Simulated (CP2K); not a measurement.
# Near-edge X-ray absorption of propylene carbonate by TDDFT

Wanted: line positions and strengths at the O K edge of propylene carbonate.

Method: linear-response TDDFT with core-valence separation, all-electron GAPW, in CP2K 2026.2.

This is a report of a sequence of runs, with most program output left out.

## (1) The structure

Bond lengths: C1–C2 1.515 Å, C2–C3 1.499 Å, C3–O4 1.417 Å, O4–C5 1.367 Å, C5–O6 1.219 Å, C2–O7 1.418 Å, C5–O7 1.367 Å, C1–H8 1.096 Å, C1–H9 1.095 Å, C1–H10 1.094 Å, C2–H11 1.097 Å, C3–H12 1.094 Å, C3–H13 1.096 Å. Angles: C1–C2–C3 113.6°, C1–C2–O7 110.8°, C1–C2–H11 110.1°, C3–C2–O7 102.4°, C3–C2–H11 111.5°, O7–C2–H11 108.0°, C2–C1–H8 111.2°, C2–C1–H9 110.3°, C2–C1–H10 111.2°, H8–C1–H9 106.5°, H8–C1–H10 108.8°, H9–C1–H10 108.7°, C2–C3–O4 102.5°, C2–C3–H12 112.4°.

## (2) Geometry

The start structure is a rough guess, built from the bonding pattern.

run.inp reads:

```
&GLOBAL
  PROJECT mol
  RUN_TYPE GEO_OPT
  PRINT_LEVEL LOW
  PREFERRED_DIAG_LIBRARY SCALAPACK
&END GLOBAL
&MOTION
  &GEO_OPT
    OPTIMIZER BFGS
    MAX_ITER 60
    MAX_FORCE 6.0E-4
    MAX_DR 6.0E-3
    RMS_DR 3.0E-3
  &END GEO_OPT
&END MOTION
&FORCE_EVAL
  &DFT
    BASIS_SET_FILE_NAME BASIS_MOLOPT_UZH
    POTENTIAL_FILE_NAME POTENTIAL_UZH
    CHARGE 0
    &MGRID
      CUTOFF 320
      REL_CUTOFF 40
    &END MGRID
    &SCF
      EPS_SCF 1.0E-6
      MAX_SCF 60
    &END SCF
    &XC
      &XC_FUNCTIONAL PBE
      &END XC_FUNCTIONAL
    &END XC
  &END DFT
  &SUBSYS
    &CELL
      ABC 12 12 12
      PERIODIC XYZ
    &END CELL
    &TOPOLOGY
      &CENTER_COORDINATES
      &END CENTER_COORDINATES
    &END TOPOLOGY
    &COORD
      C     1.655000    0.054500    0.265700
      C     0.296900    0.135800   -0.400900
      C    -0.627500   -0.980500   -0.019100
      O    -1.905000   -0.391900   -0.187700
      C    -1.739200    0.952500   -0.001400
      O    -2.652600    1.750800    0.115600
      O    -0.412900    1.282200    0.039300
      H     1.561500    0.064300    1.357200
      H     2.261800    0.926000   -0.002200
      H     2.190300   -0.851200   -0.034400
      H     0.413900    0.207600   -1.489000
      H    -0.516300   -1.853700   -0.668200
      H    -0.526000   -1.296500    1.025100
    &END COORD
    &KIND C
      BASIS_SET TZV2P-MOLOPT-PBE-GTH-q4
      POTENTIAL GTH-PBE-q4
    &END KIND
    &KIND O
      BASIS_SET TZV2P-MOLOPT-PBE-GTH-q6
      POTENTIAL GTH-PBE-q6
    &END KIND
    &KIND H
      BASIS_SET TZV2P-MOLOPT-PBE-GTH-q1
      POTENTIAL GTH-PBE-q1
    &END KIND
  &END SUBSYS
&END FORCE_EVAL
```

Started as:

```
> OMP_NUM_THREADS=2 cp2k.psmp -i run.inp -o run.out
```

Elapsed: 8.9 min, on 2 threads of Intel Xeon Platinum 8375C at 2.90GHz (Ice Lake), shared host; peak memory 1 GiB; 15 min of CPU time.

The optimisation converged. Bond lengths (Å): C1–C2 1.512, C2–C3 1.533, C2–O7 1.462, C3–O4 1.450, O4–C5 1.378, C5–O6 1.202, C5–O7 1.373, C–H 1.095 to 1.101.

## (3) O K edge, PBEh(45%), aug-cc-pVDZ

One atom of each bonding pattern is excited: O4 (bonded to 2 C), O6 (bonded to C) and O7 (bonded to 2 C).

run.inp reads:

```
&GLOBAL
  PROJECT mol
  RUN_TYPE ENERGY
  PRINT_LEVEL LOW
  PREFERRED_DIAG_LIBRARY SCALAPACK
&END GLOBAL
&FORCE_EVAL
  &DFT
    BASIS_SET_FILE_NAME EMSL_BASIS_SETS
    POTENTIAL_FILE_NAME POTENTIAL
    AUTO_BASIS RI_XAS MEDIUM
    CHARGE 0
    &MGRID
      CUTOFF 300
      REL_CUTOFF 50
      NGRIDS 5
    &END MGRID
    &QS
      METHOD GAPW
    &END QS
    &POISSON
      PERIODIC NONE
      PSOLVER WAVELET
    &END POISSON
    &SCF
      SCF_GUESS ATOMIC
      EPS_SCF 1.0E-07
      MAX_SCF 60
    &END SCF
    &XC
      &XC_FUNCTIONAL
        &HYB_GGA_XC_PBEH
          _BETA 0.45
        &END HYB_GGA_XC_PBEH
      &END XC_FUNCTIONAL
      &HF
        FRACTION 0.45
        &MEMORY
          MAX_MEMORY 6000
        &END MEMORY
      &END HF
    &END XC
    &XAS_TDP
      &DONOR_STATES
        DEFINE_EXCITED BY_INDEX
        ATOM_LIST 4 6 7
        STATE_TYPES 1s 1s 1s
        N_SEARCH 7
        LOCALIZE
      &END DONOR_STATES
      TAMM_DANCOFF T
      N_EXCITED 30
      GRID O 150 200
      &KERNEL
        RI_REGION 3
        &XC_FUNCTIONAL
          &HYB_GGA_XC_PBEH
            _BETA 0.45
          &END HYB_GGA_XC_PBEH
        &END XC_FUNCTIONAL
        &EXACT_EXCHANGE
          FRACTION 0.45
        &END EXACT_EXCHANGE
      &END KERNEL
    &END XAS_TDP
    &LOCALIZE
    &END LOCALIZE
  &END DFT
  &SUBSYS
    &CELL
      ABC 13 13 13
      PERIODIC NONE
    &END CELL
    &TOPOLOGY
      &CENTER_COORDINATES
      &END CENTER_COORDINATES
    &END TOPOLOGY
    &COORD
      C     1.645085    0.058038    0.402571
      C     0.356833    0.148951   -0.384248
      C    -0.627541   -1.008274   -0.176709
      O    -1.930347   -0.373543   -0.214463
      C    -1.759887    0.975800    0.007241
      O    -2.659694    1.761285    0.144375
      O    -0.427266    1.303946    0.050718
      H     1.441414   -0.065379    1.474201
      H     2.252658    0.959841    0.260167
      H     2.232386   -0.804210    0.056097
      H     0.563142    0.296826   -1.456042
      H    -0.586514   -1.763687   -0.968790
      H    -0.500269   -1.489594    0.804880
    &END COORD
    &KIND C
      BASIS_SET aug-cc-pVDZ
      POTENTIAL ALL
    &END KIND
    &KIND O
      BASIS_SET aug-cc-pVDZ
      POTENTIAL ALL
    &END KIND
    &KIND H
      BASIS_SET aug-cc-pVDZ
      POTENTIAL ALL
    &END KIND
  &END SUBSYS
&END FORCE_EVAL
```

Wall time 1.8 min (2 threads); peak memory 2.3 GiB.

215 basis functions. The leading line of an atom is its first one with 35 % of the strongest within 2.5 eV of its lowest line over the strength cut. The first lines with a strength over 0.0015, states within 0.01 eV together:

| atom | energy (eV) | states | strength, one atom |
| --- | --- | --- | --- |
| O4 (bonded to 2 C) | 531.97 | 1 | 0.0164 |
|  | 532.05 | 1 | 0.0284 |
|  | 532.95 | 1 | 0.0052 |
|  | 533.84 | 1 | 0.0170 |
|  | 534.08 | 1 | 0.0075 |
|  | 534.62 | 1 | 0.0020 |
|  | 534.76 | 1 | 0.0086 |
| O6 (bonded to C) | 528.20 | 1 | 0.0385 |
|  | 532.99 | 1 | 0.0019 |
|  | 533.07 | 1 | 0.0032 |
|  | 533.10 | 1 | 0.0027 |
|  | 533.14 | 1 | 0.0045 |
|  | 534.76 | 1 | 0.0015 |
|  | 534.92 | 1 | 0.0021 |
| O7 (bonded to 2 C) | 531.90 | 1 | 0.0162 |
|  | 532.18 | 1 | 0.0313 |
|  | 532.94 | 1 | 0.0051 |
|  | 533.65 | 1 | 0.0047 |
|  | 533.70 | 1 | 0.0102 |
|  | 533.86 | 1 | 0.0015 |
|  | 534.56 | 1 | 0.0158 |

On this uncorrected scale the thresholds (GW2X ionisation energy less its shift, from the run below) lie at O4 534.9, O6 532.8 and O7 534.8 eV; lines above them are discretised continuum.

Broadened with Gaussians of full width 0.5 eV, alike atoms added (oscillator strength per eV; rows of zeros left out):

| E (eV) | sum | O4 | O6 | O7 |
| --- | --- | --- | --- | --- |
| 527.75 | 0.008 | 0.000 | 0.008 | 0.000 |
| 528.00 | 0.047 | 0.000 | 0.047 | 0.000 |
| 528.25 | 0.070 | 0.000 | 0.070 | 0.000 |
| 528.50 | 0.026 | 0.000 | 0.026 | 0.000 |
| 528.75 | 0.002 | 0.000 | 0.002 | 0.000 |
| 531.00 | 0.001 | 0.000 | 0.001 | 0.000 |
| 531.25 | 0.002 | 0.000 | 0.002 | 0.000 |
| 531.50 | 0.012 | 0.004 | 0.002 | 0.006 |
| 531.75 | 0.071 | 0.037 | 0.002 | 0.031 |
| 532.00 | 0.152 | 0.083 | 0.002 | 0.068 |
| 532.25 | 0.113 | 0.048 | 0.001 | 0.064 |
| 532.50 | 0.030 | 0.008 | 0.001 | 0.021 |
| 532.75 | 0.022 | 0.006 | 0.008 | 0.008 |
| 533.00 | 0.041 | 0.009 | 0.022 | 0.009 |
| 533.25 | 0.030 | 0.004 | 0.019 | 0.007 |
| 533.50 | 0.035 | 0.010 | 0.005 | 0.020 |
| 533.75 | 0.065 | 0.034 | 0.001 | 0.029 |
| 534.00 | 0.053 | 0.038 | 0.002 | 0.013 |
| 534.25 | 0.033 | 0.017 | 0.004 | 0.012 |
| 534.50 | 0.052 | 0.013 | 0.008 | 0.031 |
| 534.75 | 0.063 | 0.024 | 0.013 | 0.026 |
| 535.00 | 0.050 | 0.022 | 0.015 | 0.013 |
| 535.25 | 0.037 | 0.014 | 0.011 | 0.012 |
| 535.50 | 0.028 | 0.009 | 0.011 | 0.008 |
| 535.75 | 0.024 | 0.006 | 0.011 | 0.007 |
| 536.00 | 0.024 | 0.006 | 0.008 | 0.010 |
| 536.25 | 0.024 | 0.009 | 0.005 | 0.009 |
| 536.50 | 0.029 | 0.009 | 0.007 | 0.013 |
| 536.75 | 0.023 | 0.007 | 0.005 | 0.011 |
| 537.00 | 0.019 | 0.008 | 0.006 | 0.005 |
| 537.25 | 0.024 | 0.009 | 0.010 | 0.004 |

## (4) GW2X correction, O K edge

Changed: GW2X switched on. The orbitals of the earlier run with this functional and basis are copied in, so most of the SCF is skipped.

run.inp, as its differences from that of step 3:

```diff
@@ -25,3 +25,3 @@
     &SCF
-      SCF_GUESS ATOMIC
+      SCF_GUESS RESTART
       EPS_SCF 1.0E-07
@@ -64,2 +64,4 @@
       &END KERNEL
+      &GW2X
+      &END GW2X
     &END XAS_TDP
```

The job ended after 44 s (2 threads; peak memory 2.5 GiB).

The closing ENERGY line (-379.602 Ha) differs from the SCF total energy (-381.375 Ha); it is printed after the GW2X step and isn't used here.

Against PBEh(45%) in aug-cc-pVDZ, the leading lines move by +4.77 eV (O4, to 536.74), +5.13 eV (O6, to 533.33) and +4.64 eV (O7, to 536.54).

| atom | GW2X shift (eV) | core ionisation energy (eV) | leading line (eV) | term value (eV) |
| --- | --- | --- | --- | --- |
| O4 | 4.76 | 539.63 | 536.74 | 2.89 |
| O6 | 5.13 | 537.96 | 533.33 | 4.63 |
| O7 | 4.64 | 539.45 | 536.54 | 2.91 |

## (5) Another functional, O K edge

Changed: functional from PBEh(45%) to PBE.

run.inp, as its differences from that of step 3:

```diff
@@ -31,12 +31,5 @@
       &XC_FUNCTIONAL
-        &HYB_GGA_XC_PBEH
-          _BETA 0.45
-        &END HYB_GGA_XC_PBEH
+        &PBE
+        &END PBE
       &END XC_FUNCTIONAL
-      &HF
-        FRACTION 0.45
-        &MEMORY
-          MAX_MEMORY 6000
-        &END MEMORY
-      &END HF
     &END XC
@@ -56,9 +49,5 @@
         &XC_FUNCTIONAL
-          &HYB_GGA_XC_PBEH
-            _BETA 0.45
-          &END HYB_GGA_XC_PBEH
+          &PBE
+          &END PBE
         &END XC_FUNCTIONAL
-        &EXACT_EXCHANGE
-          FRACTION 0.45
-        &END EXACT_EXCHANGE
       &END KERNEL
```

Elapsed: 70 s, on 2 threads; peak memory 1.2 GiB.

Against PBEh(45%) in aug-cc-pVDZ, the leading lines move by -19.87 eV (O4, to 512.10) and -19.85 eV (O7, to 512.05); the strength of O4's goes from 0.0164 to 0.0055, so the two may not be the same state. For O6 the rule picks another line of the list in the two runs, so no shift is given. The next line of O4 over the strength cut lies 0.16 eV higher, against 0.08.

## (6) Another basis, O K edge

Changed: basis from aug-cc-pVDZ to 6-311G**.

run.inp, as its differences from that of step 3:

```diff
@@ -93,3 +93,3 @@
     &KIND C
-      BASIS_SET aug-cc-pVDZ
+      BASIS_SET 6-311G**
       POTENTIAL ALL
@@ -97,3 +97,3 @@
     &KIND O
-      BASIS_SET aug-cc-pVDZ
+      BASIS_SET 6-311G**
       POTENTIAL ALL
@@ -101,3 +101,3 @@
     &KIND H
-      BASIS_SET aug-cc-pVDZ
+      BASIS_SET 6-311G**
       POTENTIAL ALL
```

It took 62 s on 2 threads; peak memory 1.5 GiB.

Against PBEh(45%) in aug-cc-pVDZ, the leading lines move by -0.44 eV (O4, to 531.53), -0.65 eV (O6, to 527.55) and -0.43 eV (O7, to 531.47); the strength of O4's goes from 0.0164 to 0.0242.

| atom | energy (eV) | states | strength, one atom |
| --- | --- | --- | --- |
| O4 (bonded to 2 C) | 531.53 | 1 | 0.0242 |
|  | 531.57 | 1 | 0.0283 |
|  | 533.31 | 1 | 0.0156 |
|  | 533.98 | 1 | 0.0246 |
| O6 (bonded to C) | 527.55 | 1 | 0.0405 |
|  | 531.93 | 1 | 0.0082 |
|  | 533.43 | 1 | 0.0036 |
|  | 533.84 | 1 | 0.0073 |
| O7 (bonded to 2 C) | 531.47 | 1 | 0.0171 |
|  | 531.64 | 1 | 0.0364 |
|  | 533.26 | 1 | 0.0129 |
|  | 533.98 | 1 | 0.0284 |

## (7) Scalar relativity, O K edge

Changed: relativity from none to ZORA.

run.inp, as its differences from that of step 3:

```diff
@@ -29,2 +29,7 @@
     &END SCF
+    &RELATIVISTIC
+      METHOD ZORA
+      ZORA_TYPE MP
+      TRANSFORMATION ATOM
+    &END RELATIVISTIC
     &XC
```

The job ended after 1.8 min (2 threads; peak memory 2.3 GiB; 3.2 min of CPU time).

Against PBEh(45%) in aug-cc-pVDZ, the leading lines move by +0.95 eV (O4, to 532.92), +0.95 eV (O6, to 529.15) and +0.95 eV (O7, to 532.85).

## (8) Another input, O K edge

In this try the input is made faulty on purpose, to show what that does.

run.inp, as its differences from that of step 3:

```diff
@@ -25,3 +25,3 @@
     &SCF
-      SCF_GUESS ATOMIC
+      SCF_GUESS RESTART
       EPS_SCF 1.0E-07
@@ -52,3 +52,3 @@
       N_EXCITED 30
-      GRID O 150 200
+      GRID O 10 15
       &KERNEL
```

Wall time 29 s (2 threads); peak memory 2.2 GiB.

The input has a fault: the atomic grid of the kernel is far too coarse. Against PBEh(45%) in aug-cc-pVDZ, the leading lines move by 0.00 eV (O4, to 531.97), -0.01 eV (O6, to 528.19) and 0.00 eV (O7, to 531.90).

| atom | energy (eV) | states | strength, one atom |
| --- | --- | --- | --- |
| O4 (bonded to 2 C) | 531.97 | 1 | 0.0164 |
|  | 532.05 | 1 | 0.0285 |
|  | 532.95 | 1 | 0.0051 |
|  | 533.84 | 1 | 0.0171 |
| O6 (bonded to C) | 528.19 | 1 | 0.0385 |
|  | 532.99 | 1 | 0.0019 |
|  | 533.07 | 1 | 0.0032 |
|  | 533.10 | 1 | 0.0027 |
| O7 (bonded to 2 C) | 531.90 | 1 | 0.0163 |
|  | 532.18 | 1 | 0.0314 |
|  | 532.94 | 1 | 0.0051 |
|  | 533.65 | 1 | 0.0048 |

## (9) The O K edge level by level

| level | exact exchange (%) | O4 (eV) | O6 (eV) | O7 (eV) |
| --- | --- | --- | --- | --- |
| PBE | 0 | 512.10 | 510.29* | 512.05 |
| PBEh(45%) | 45 | 531.97 | 528.20 | 531.90 |
| PBEh(45%) + GW2X | 45 | 536.74 | 533.33 | 536.54 |

Leading lines; a star marks one with a weaker line over the strength cut below it.

## (10) Results

```json
{"O 1s ionisation energy, PBEh(45%) + GW2X": "O4 539.63, O6 537.96 and O7 539.45 eV", "O K edge, leading lines, PBEh(45%) + GW2X": "O4 536.74 eV, O6 533.33 eV and O7 536.54 eV"}
```

What this shows: ZORA raises the O K line by 0.95 eV in this basis. At the O K edge the leading line of O4 moves from 512.1 eV (PBE) to 532.0 eV (PBEh(45%)); with GW2X it lies at 536.7 eV (PBEh(45%)). At PBEh(45%) + GW2X the leading lines run from O6 (bonded to C) to O4 (bonded to 2 C) over 3.41 eV. Lines are vertical, at one geometry, with no vibrational structure. GW2X ionisation energies and lines can be off by 1 to 2 eV either way, and a good line position may hide errors that cancel. These values hold no scalar relativity, about 0.4 eV for O 1s. Rydberg lines, and the discretised continuum above threshold, depend on the basis and the box.

[Logs are printed without paths, hosts, clocks, repeated set-up lines and the standing remarks that a program may print on its own settings, such as how far it seeks lower states.]

[Hosts, paths, dates, database ids (printed as entryN), source tags and the programs' standing remarks are cut or masked in the printed files.]
